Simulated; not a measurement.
# 3-layer 2H-TaSTe (2H stacking) in a perpendicular field, part 3 of 4

Aim: how the 3-layer 2H-TaSTe (2H stacking) screens a field along its normal, and what the field does to its bands. A positive field points along +c.

Plane-wave DFT, PBE-D3(BJ), built-in PAW (the session's first sound run).

So far. Step 5 (Atoms held, field -0.05 V/Å): The dipole is -0.0891 e·Å, -0.0536 e·Å from its value without field.

**6. Atoms held, field 0.1 V/Å**

Input file input.yaml:

```yaml
crystal:
  lattice:
    - [3.4720682264, 0.0, 0.0]
    - [-1.7360341132, 3.0068992877, 0.0]
    - [0.0, 0.0, 34.2828218316]
  atoms:
    - { symbol: Te, position: [0.3333333333, 0.6666666667, 0.2625221472] }
    - { symbol: Ta, position: [0.0, 0.0, 0.3194410041] }
    - { symbol: S, position: [0.3333333333, 0.6666666667, 0.3613186907] }
    - { symbol: Te, position: [0.0, 0.0, 0.4505160003] }
    - { symbol: Ta, position: [0.3333333333, 0.6666666667, 0.507471727], spin: 0.01 }
    - { symbol: S, position: [0.0, 0.0, 0.5493772677] }
    - { symbol: Te, position: [0.3333333333, 0.6666666667, 0.6385186991], spin: 0.02 }
    - { symbol: Ta, position: [0.0, 0.0, 0.6957447065], spin: 0.13 }
    - { symbol: S, position: [0.3333333333, 0.6666666667, 0.7374778528], spin: 0.03 }
magnetization:
  spin_polarized: true
kpoints:
  mp_grid: { grid: [18, 18, 1] }
  band_path:
    path: [[0, 0, 0], [0.5, 0, 0], [0.33333333, 0.33333333, 0], [0, 0, 0]]
    npoints: 16
hamiltonian:
  xc: pbe
  dispersion: d3bj
scf:
  occupations: { method: fermi_dirac, width: 0.05 }
  convergence: { dr2_threshold: 1.0e-10 }
efield:
  axis: 3
  dipole_correction: true
  ramp_position: 0.9635
  ramp_width: 0.0633
  amplitude: 0.1
output:
  write_potential: true
  write_density: true
  volumetric_format: npy
```

Launch:

```bash
$ dft run input.yaml --threads 4 --pin off --max-ram 12288MiB --backend cpu --events-out ev --progress --plain --runs-dir out
```

Numbers of over 12 decimals in the logs are rounded to 6 here.

Log:

```text
[...]
Crystal: 9 atoms, lattice volume = 357.918 Å³
Basis set: ecut = 420 eV, 6949 PW (Γ)
Bands: 64, of which v1, the nominal top of the filled ones, is band 53 counted from 1 (52 counted from 0)
Symmetry: 6 space group operations
k-points: 37 of 324 (time reversal used)
[...]
Starting moments: Σ|m| = 0.19 μB on 4 of 9 sites
[...]
k-point 0 ↑: bands = [... 49 lower, 3.9326, 3.9326, 4.9569, 5.2435, 5.4714, 7.2268, 7.2268, 7.2577, ... 7 higher]
  k-point 1 ↑: bands = [... 49 lower, 3.8197, 3.8883, 4.9280, 5.1687, 5.3581, 7.2253, 7.2293, 7.2573, ... 7 higher]
  k-point 2 ↑: bands = [... 49 lower, 3.7128, 3.7820, 4.8163, 4.9484, 5.0535, 6.9940, 7.0308, 7.1341, ... 7 higher]
  k-point 36 ↓: bands = [... 49 lower, 2.5461, 2.6065, 4.4514, 4.5692, 4.6401, 6.0746, 6.1243, 6.2032, ... 7 higher]
[key lines of the parts left out:]
SCF converged after 78 iterations
Magnetization: 0.2418 μB (52.6209 up, 52.3791 down)
Free energy (F): -53452.526090 eV
Fermi energy:    4.207047 eV
Dipole field:    D = 0.036199 V/Å  (p = 0.071600 e·Å, saw-weighted, corrected)
```

Elapsed: 8.8 min, on 4 threads of Arm Neoverse V2, shared host; peak memory 3.6 GiB; 35 min of CPU time.

The dipole is 0.0716 e·Å, 0.107 e·Å from its value without field.

**7. Atoms held, field 0.2 V/Å**

Changes to input.yaml since step 6:

```diff
@@ -33,3 +33,3 @@
   ramp_width: 0.0633
-  amplitude: 0.1
+  amplitude: 0.2
 output:
```

Log:

```text
[...]
Crystal: 9 atoms, lattice volume = 357.918 Å³
Basis set: ecut = 420 eV, 6949 PW (Γ)
Bands: 64, of which v1, the nominal top of the filled ones, is band 53 counted from 1 (52 counted from 0)
Symmetry: 6 space group operations
k-points: 37 of 324 (time reversal used)
[...]
Starting moments: Σ|m| = 0.19 μB on 4 of 9 sites
[...]
k-point 0 ↑: bands = [... 49 lower, 3.9316, 3.9316, 4.9647, 5.2460, 5.4716, 7.2280, 7.2280, 7.2568, ... 7 higher]
  k-point 1 ↑: bands = [... 49 lower, 3.8192, 3.8873, 4.9352, 5.1711, 5.3582, 7.2259, 7.2316, 7.2563, ... 7 higher]
  k-point 2 ↑: bands = [... 49 lower, 3.7129, 3.7810, 4.8220, 4.9511, 5.0532, 6.9857, 7.0294, 7.1326, ... 7 higher]
  k-point 36 ↓: bands = [... 49 lower, 2.5450, 2.6081, 4.4487, 4.5605, 4.6389, 6.0738, 6.1152, 6.2036, ... 7 higher]
[key lines of the parts left out:]
SCF converged after 69 iterations
Magnetization: 0.2224 μB (52.6112 up, 52.3888 down)
Free energy (F): -53452.538608 eV
Fermi energy:    4.206043 eV
Dipole field:    D = 0.090380 V/Å  (p = 0.178771 e·Å, saw-weighted, corrected)
```

Run time: 13 min. Hardware: 4 threads; peak memory 3.6 GiB.

The dipole is 0.179 e·Å, 0.214 e·Å from its value without field.

**8. Single point, field 0.3 V/Å**

Changes to input.yaml since step 7:

```diff
@@ -31,6 +31,8 @@
   dipole_correction: true
-  ramp_position: 0.9635
-  ramp_width: 0.0633
-  amplitude: 0.2
+  ramp_position: 0.9614
+  ramp_width: 0.0675
+  amplitude: 0.3
 output:
+  dos: { projected: true, e_range: [-6, 5] }
+  bader: true
   write_potential: true
@@ -38 +40,2 @@
   volumetric_format: npy
+  elf: true
```

Log:

```text
[...]
Crystal: 9 atoms, lattice volume = 357.918 Å³
Basis set: ecut = 420 eV, 6949 PW (Γ)
Bands: 64, of which v1, the nominal top of the filled ones, is band 53 counted from 1 (52 counted from 0)
Symmetry: 6 space group operations
k-points: 37 of 324 (time reversal used)
[...]
Starting moments: Σ|m| = 0.19 μB on 4 of 9 sites
[...]
1     Ta      1.4496     0.0036     0.0202
     2      S     -0.9706     0.0027     0.0058
     3     Te     -0.4769     0.0008    -0.0186
     4     Ta      1.4469     0.0035    -0.0962
     5      S     -0.9710     0.0027    -0.0274
     6     Te     -0.4751     0.0008     0.0430
     7     Ta      1.4637     0.0035     0.2168
     8      S     -0.9201     0.0027     0.0680
  estimated error of the sums over rays = 7.6e-4 e
[key lines of the parts left out:]
SCF converged after 57 iterations
Magnetization: 0.2157 μB (52.6079 up, 52.3921 down)
Free energy (F): -53452.561846 eV
Fermi energy:    4.204523 eV
Dipole field:    D = 0.144584 V/Å  (p = 0.285985 e·Å, saw-weighted, corrected)
```

It took 5.2 min on 4 threads; peak memory 2 GiB.

The dipole is 0.286 e·Å, 0.322 e·Å from its value without field.

**9. Response, atoms held**

This step: plane-wave DFT, PBE-D3(BJ), built-in PAW; response to a field along the normal, atoms held.

The dipoles give the slope, and the difference of two potentials shows where the field is screened.

This step gave:

- equivalent conductor thickness p/(ε₀AE): 18.57 Å
- distance between the outer atoms: 16.28 Å

The dipole of the cell by applied field:

| applied field (V/Å) | dipole of the cell (e·Å) |
| --- | --- |
| -0.050 | -0.0891 |
| 0.000 | -0.0355 |
| 0.050 | 0.0180 |
| 0.100 | 0.0716 |
| 0.200 | 0.179 |
| 0.300 | 0.286 |

Total moment against applied field:

| applied field (V/Å) | total moment (μB) |
| --- | --- |
| -0.050 | 0.260 |
| 0.000 | 0.254 |
| 0.050 | 0.249 |
| 0.100 | 0.242 |
| 0.200 | 0.222 |
| 0.300 | 0.216 |

Local field over the applied field, running mean. From the potentials at -0.05 and 0.05 V/Å; running mean over 2.5 Å. Local field over applied field against z:

| z (Å) | local field over applied field |
| --- | --- |
| 5 | 0.992 |
| 6 | 0.939 |
| 7 | 0.722 |
| 8 | 0.381 |
| 9 | 0.101 |
| 10 | 0.0329 |
| 11 | 0.0197 |
| 12 | 4.5e-4 |
| 13 | -0.00326 |
| 14 | -0.00479 |
| 15 | -0.00104 |
| 16 | -3.4e-4 |
| 17 | -4.4e-4 |
| 18 | -2.9e-4 |
| 19 | -3.5e-4 |
| 20 | -0.00437 |
| 21 | -0.00679 |
| 22 | -0.00959 |
| 23 | 0.00745 |
| 24 | 0.0242 |
| 25 | 0.121 |
| 26 | 0.410 |
| 27 | 0.761 |
| 28 | 0.959 |
| 29 | 0.996 |

Electrons, planar mean, per unit field. Table of induced electron density by z:

z (Å), induced electron density (e/Å³ per V/Å) and a bar from the least value:
```
        5    0.00004 ################
        6    0.00030 ##################
        7    0.00176 ########################
        8    0.00295 ##############################
        9    0.00090 ####################
       10   -0.00083 ############
       11    0.00164 ########################
       12   -0.00017 ################
       13    0.00001 ################
       14   -0.00003 ################
       15   -0.00001 ################
       16    0.00001 ################
       17   -0.00001 ################
       18   -0.00001 ################
       19    0.00001 ################
       20    0.00003 ################
       21    0.00007 #################
       22   -0.00007 ################
       23   -0.00010 ################
       24   -0.00033 ###############
       25   -0.00082 #############
       26   -0.00351 
       27   -0.00147 #########
       28   -0.00018 ###############
       29   -0.00002 ################
```

By hand: between -0.05 and 0.05 V/Å the dipole changes by 0.1071 e·Å, a slope of 1.071 e·Å²/V. A perfect conductor of thickness t has p = ε₀AEt, so t = 180.95 × 1.071 / 10.440 = 18.57 Å (e/ε₀ = 180.95 V·Å, A in Å²).

The induced dipole is that of a conductor 18.57 Å thick.

**10. Field on, atoms free, field 0.1 V/Å**

This step: plane-wave DFT, PBE-D3(BJ), built-in PAW.

Now the atoms may follow the field. A weak field makes forces of meV/Å to tens of meV/Å, so the force tolerance is set well below the usual one.

Changes to input.yaml since step 8:

```diff
@@ -18,6 +18,3 @@
 kpoints:
-  mp_grid: { grid: [18, 18, 1] }
-  band_path:
-    path: [[0, 0, 0], [0.5, 0, 0], [0.33333333, 0.33333333, 0], [0, 0, 0]]
-    npoints: 16
+  mp_grid: { grid: [12, 12, 1] }
 hamiltonian:
@@ -31,8 +28,9 @@
   dipole_correction: true
-  ramp_position: 0.9614
-  ramp_width: 0.0675
-  amplitude: 0.3
+  ramp_position: 0.9635
+  ramp_width: 0.0633
+  amplitude: 0.1
+relax:
+  f_tol: 0.001
+  max_steps: 60
 output:
-  dos: { projected: true, e_range: [-6, 5] }
-  bader: true
   write_potential: true
@@ -40,2 +38 @@
   volumetric_format: npy
-  elf: true
```

Log:

```text
[...]
Crystal: 9 atoms, lattice volume = 357.918 Å³
Basis set: ecut = 420 eV, 6949 PW (Γ), exchange–correlation on 48×48×480 points (8 copies of the dense FFT grid, shifted against one another)
Bands: 64, of which v1, the nominal top of the filled ones, is band 53 counted from 1 (52 counted from 0)
Symmetry: 6 space group operations
k-points: 19 of 144 (time reversal used)
[...]
Starting moments: Σ|m| = 0.19 μB on 4 of 9 sites
[...]
SCF iter   1: F=—  HF=-53452.949481 eV  |F-HF|=—  |Δ(HF+E_count)|=         —  Δρ=1.36e-2 (↑1.36e-2 ↓1.35e-2)  dr2=1.25e1  dr2_m=5.25e-4  M=0.125 μB ∫|m|=0.130 μB  β_m=0.87  ethr=3.10e-3  p=0.108 e·Å  D=5.46e-2 V/Å  ΔV_dip=-1.87 eV  dr2_dipole=4.59e0  V_vac-E_F(+/−)=6.72/5.45 eV  ⟨swp⟩=8.1  Hψ=10467  notcnv=0  defer=12
[...]
SCF iter  41: F=-53452.526278 eV  HF=-53452.526278 eV  |F-HF|=1.46e-10  |Δ(HF+E_count)|=   2.37e-9  Δρ=5.71e-8 (↑5.71e-8 ↓5.40e-8)  dr2=3.45e-11  dr2_m=8.13e-12  M=0.386 μB ∫|m|=0.392 μB  ethr=1.00e-12  p=0.072 e·Å  D=3.64e-2 V/Å  ΔV_dip=-1.25 eV  dr2_dipole=1.99e-11  V_vac-E_F(+/−)=6.01/4.12 eV  ⟨swp⟩=9.2  Hψ=14393  notcnv=0
SCF 1 converged in 41 iterations: F = -53452.526278 eV  dr2 = 3.45e-11
[...]
relax step   1: F+E_penalty+E_count = -53452.52627763 eV  Δ(F+E_penalty+E_count) = +0.000e0 eV  max|allowed force component| = 1.730e-2 eV/Å  Δτ_max = 0.0000 Å  (41 SCF iters, accepted)
[...]
SCF iter  15: F=-53452.526235 eV  HF=-53452.526235 eV  |F-HF|=2.84e-10  |Δ(HF+E_count)|=  4.87e-10  Δρ=1.13e-7 (↑1.04e-7 ↓1.13e-7)  dr2=3.84e-11  dr2_m=3.38e-11  M=0.394 μB ∫|m|=0.401 μB  ethr=1.00e-12  p=0.072 e·Å  D=3.66e-2 V/Å  ΔV_dip=-1.26 eV  dr2_dipole=3.00e-12  V_vac-E_F(+/−)=6.01/4.12 eV  ⟨swp⟩=6.0  Hψ=12481  notcnv=0
SCF 2 converged in 15 iterations: F = -53452.526235 eV  dr2 = 3.84e-11
relax step   2: F+E_penalty+E_count = -53452.52623548 eV  Δ(F+E_penalty+E_count) = +4.215e-5 eV  max|allowed force component| = 2.044e-2 eV/Å  Δτ_max = 0.0044 Å  (15 SCF iters, rejected (line search))
SCF iter   1: F=—  HF=-53452.526195 eV  |F-HF|=—  |Δ(HF+E_count)|=         —  Δρ=9.53e-5 (↑9.27e-5 ↓9.53e-5)  dr2=3.11e-4  dr2_m=2.88e-7  M=0.393 μB ∫|m|=0.400 μB  β_m=1.00  ethr=7.73e-6  p=0.072 e·Å  D=3.66e-2 V/Å  ΔV_dip=-1.26 eV  dr2_dipole=1.68e-4  V_vac-E_F(+/−)=6.01/4.12 eV  ⟨swp⟩=2.1  Hψ=4177  notcnv=0  defer=104
[...]
SCF iter  16: F=-53452.526289 eV  HF=-53452.526289 eV  |F-HF|=9.46e-11  |Δ(HF+E_count)|=  8.00e-11  Δρ=5.44e-8 (↑4.86e-8 ↓5.44e-8)  dr2=5.49e-11  dr2_m=7.15e-12  M=0.389 μB ∫|m|=0.396 μB  ethr=1.00e-12  p=0.072 e·Å  D=3.65e-2 V/Å  ΔV_dip=-1.25 eV  dr2_dipole=3.50e-11  V_vac-E_F(+/−)=6.01/4.12 eV  ⟨swp⟩=5.9  Hψ=12131  notcnv=0
SCF 3 converged in 16 iterations: F = -53452.526289 eV  dr2 = 5.49e-11
relax step   3: F+E_penalty+E_count = -53452.52628852 eV  Δ(F+E_penalty+E_count) = -1.088e-5 eV  max|allowed force component| = 3.385e-3 eV/Å  Δτ_max = 0.0007 Å  (16 SCF iters, accepted)
SCF iter   1: F=—  HF=-53452.526179 eV  |F-HF|=—  |Δ(HF+E_count)|=         —  Δρ=8.65e-6 (↑8.34e-6 ↓8.65e-6)  dr2=3.19e-6  dr2_m=3.14e-9  M=0.389 μB ∫|m|=0.396 μB  β_m=1.00  ethr=2.46e-8  p=0.072 e·Å  D=3.65e-2 V/Å  ΔV_dip=-1.25 eV  dr2_dipole=4.20e-9  V_vac-E_F(+/−)=6.01/4.12 eV  ⟨swp⟩=2.0  Hψ=3984  notcnv=0  defer=104
[...]
SCF iter  13: F=-53452.526290 eV  HF=-53452.526290 eV  |F-HF|=2.91e-11  |Δ(HF+E_count)|=  1.09e-10  Δρ=4.17e-8 (↑4.17e-8 ↓3.23e-8)  dr2=9.63e-12  dr2_m=4.02e-12  M=0.389 μB ∫|m|=0.396 μB  ethr=1.00e-12  p=0.072 e·Å  D=3.65e-2 V/Å  ΔV_dip=-1.25 eV  dr2_dipole=2.43e-12  V_vac-E_F(+/−)=6.01/4.12 eV  ⟨swp⟩=6.0  Hψ=12421  notcnv=0
SCF 4 converged in 13 iterations: F = -53452.526290 eV  dr2 = 9.63e-12
relax step   4: F+E_penalty+E_count = -53452.52628960 eV  Δ(F+E_penalty+E_count) = -1.081e-6 eV  max|allowed force component| = 8.050e-5 eV/Å  Δτ_max = 0.0004 Å  (13 SCF iters, accepted)
[...]
the band table was solved once a step of the walk had ended and its energy, with any forces and stress, was formed, with the checks that follow a solve (12595 applications of the Hamiltonian). They found nothing against the state; the energy, forces and stress were not computed again (output.eigenvalues in the input reference)
[...]
SCF converged after 13 iterations
Stability not checked: this state was not tested for a lower state beside it, because the mixer in use, unlike msr1, does not test its closes by its own steps (another_mixer; see scf.mixing.algorithm and scf.lower_state_search)
Magnetization: 0.3892 μB (52.6946 up, 52.3054 down)
Absolute magnetization: 0.3962 μB (∫|ρ↑−ρ↓|, with the PAW one-centre terms)
[...]
Per-site moments (μB) at R_I (Å): [(-3.156549042790796e-5, 1.153796), (-0.000154971, 1.017077), (-2.969156827051156e-5, 1.017077), (0.00168164, 1.154305), (0.013140, 1.017345), (0.00223883, 1.017345), (0.018798, 1.157265), (0.135557, 1.015645), (0.027285, 1.015645)]
Free energy (F): -53452.526290 eV
[...]
Internal energy: -53452.445848 eV  (E = F + TS)
E sigma→0 (E₀):  -53452.486069 eV
Entropy (-TS):   -0.080442 eV (-8.938 meV/atom)
Fermi energy:    4.207328 eV
Dipole field:    D = 0.036497 V/Å  (p = 0.072190 e·Å, saw-weighted, corrected)
Work function:   not extracted (applied field tilts the vacuum); planar V_es + V_field profile in the machine report
[...]
--- Forces (eV/Å), atoms counted from 1 ---
  atom   1  Te     0.00000000    -0.00000000    -0.00005332
  atom   2  Ta     0.00000000    -0.00000000     0.00000596
  atom   3  S      0.00000000    -0.00000000     0.00000164
  atom   4  Te     0.00000000     0.00000000     0.00008074
  atom   5  Ta     0.00000000     0.00000000    -0.00000474
  atom   6  S      0.00000000     0.00000000     0.00002955
  atom   7  Te     0.00000000    -0.00000000    -0.00001839
  atom   8  Ta     0.00000000    -0.00000000    -0.00004448
  atom   9  S      0.00000000    -0.00000000     0.00000523
  max |Σ_I F_I| component: 2.18e-6 eV/Å
--- Band table (eV; the first three rows and the last of 38) ---
  k-point 0 ↑: bands = [... 49 lower, 3.9144, 3.9144, 4.9445, 5.2468, 5.4524, 7.2331, 7.2331, 7.2453, ... 7 higher]
  k-point 1 ↑: bands = [... 49 lower, 3.7766, 3.8214, 4.8729, 5.0793, 5.2047, 7.1627, 7.1847, 7.2283, ... 7 higher]
  k-point 2 ↑: bands = [... 49 lower, 3.6120, 3.6512, 4.5614, 4.6213, 4.6347, 6.5704, 6.6576, 6.8100, ... 7 higher]
  k-point 18 ↓: bands = [... 49 lower, 2.5597, 2.6077, 4.4859, 4.5694, 4.6545, 6.1074, 6.1350, 6.2081, ... 7 higher]
--- Relaxed structure (4 steps of the walk, 3 accepted, 0 SCFs on fresh bases) ---
  F+E_penalty+E_count = -53452.52628960 eV   max|allowed force component| = 8.050e-5 eV/Å
  atoms:
    - { symbol: Te, position: [0.333333, 0.666667, 0.262534] }
    - { symbol: Ta, position: [0, -3.0839528462168923e-17, 0.319435] }
    - { symbol: S, position: [0.333333, 0.666667, 0.361310] }
    - { symbol: Te, position: [0, -3.083952846216892e-17, 0.450530] }
    - { symbol: Ta, position: [0.333333, 0.666667, 0.507481] }
    - { symbol: S, position: [0, -3.083952846216892e-17, 0.549389] }
    - { symbol: Te, position: [0.333333, 0.666667, 0.638501] }
    - { symbol: Ta, position: [0, -3.0839528462168923e-17, 0.695753] }
    - { symbol: S, position: [0.333333, 0.666667, 0.737454] }
```

Run time: 3 min. Hardware: 4 threads; peak memory 1.2 GiB.

Hardly anything moved in the relaxation; the energy changed by under 0.2 meV an atom.

Numbers from this step:

```yaml
energy_at_zero_smearing: -53452.4861 eV
total_moment: 0.3892 μB
dipole_along_the_normal: 0.07219 e·Å
```

Site moment by atom:

| atom | site moment (μB) |
| --- | --- |
| Te1 | 0.000 |
| Ta2 | 0.000 |
| S3 | 0.000 |
| Te4 | 0.002 |
| Ta5 | 0.013 |
| S6 | 0.002 |
| Te7 | 0.019 |
| Ta8 | 0.136 |
| S9 | 0.027 |

The relaxation took 4 steps and lowered the energy by 1.2e-5 eV; the largest force on the free atoms ends at 8.0e-5 eV/Å.

The dipole is 0.0722 e·Å, 0.108 e·Å from its value without field.

**11. Relaxing in the field, field -0.1 V/Å**

The opposite sign, again from the field-free geometry; the difference of the two cancels what relaxes without a field.

Changes to input.yaml since step 10:

```diff
@@ -30,3 +30,3 @@
   ramp_width: 0.0633
-  amplitude: 0.1
+  amplitude: -0.1
 relax:
```

Log:

```text
[...]
Crystal: 9 atoms, lattice volume = 357.918 Å³
Basis set: ecut = 420 eV, 6949 PW (Γ), exchange–correlation on 48×48×480 points (8 copies of the dense FFT grid, shifted against one another)
Bands: 64, of which v1, the nominal top of the filled ones, is band 53 counted from 1 (52 counted from 0)
Symmetry: 6 space group operations
[...]
- { symbol: S, position: [0.333333, 0.666667, 0.361321] }
    - { symbol: Te, position: [0, -3.083952846216892e-17, 0.450545] }
    - { symbol: Ta, position: [0.333333, 0.666667, 0.507497] }
    - { symbol: S, position: [0, -3.083952846216892e-17, 0.549403] }
    - { symbol: Te, position: [0.333333, 0.666667, 0.638507] }
    - { symbol: Ta, position: [0, -3.0839528462168923e-17, 0.695704] }
    - { symbol: S, position: [0.333333, 0.666667, 0.737469] }
[key lines of the parts left out:]
SCF converged after 14 iterations
Magnetization: 0.3519 μB (52.6759 up, 52.3241 down)
Free energy (F): -53452.533335 eV
Fermi energy:    4.205342 eV
Dipole field:    D = -0.072114 V/Å  (p = -0.142639 e·Å, saw-weighted, corrected)
```

Run time: 3.4 min. Hardware: 4 threads; peak memory 1.2 GiB; 13 min of CPU time.

Hardly anything moved in the relaxation; the energy changed by under 0.2 meV an atom.

Numbers from this step:

- energy at zero smearing: -53452.4926 eV
- total moment: 0.3519 μB
- dipole along the normal: -0.1426 e·Å

The relaxation took 4 steps and lowered the energy by 1.3e-5 eV; the largest force on the free atoms ends at 7.6e-4 eV/Å.

The dipole is -0.143 e·Å, -0.107 e·Å from its value without field.

(Part 3 of 4 ends here.)

[Logs are printed without paths, hosts, clocks, repeated set-up lines and the standing remarks that a program may print on its own settings, such as how far it seeks lower states.]

[Hosts, paths, dates, database ids (printed as entryN), source tags and the programs' standing remarks are cut or masked in the printed files.]

[Maps of the electrostatic potential energy from the program leave out the sawtooth potential of an applied field or a dipole correction, so their vacuum need not be flat; planar profiles and work functions include it.]
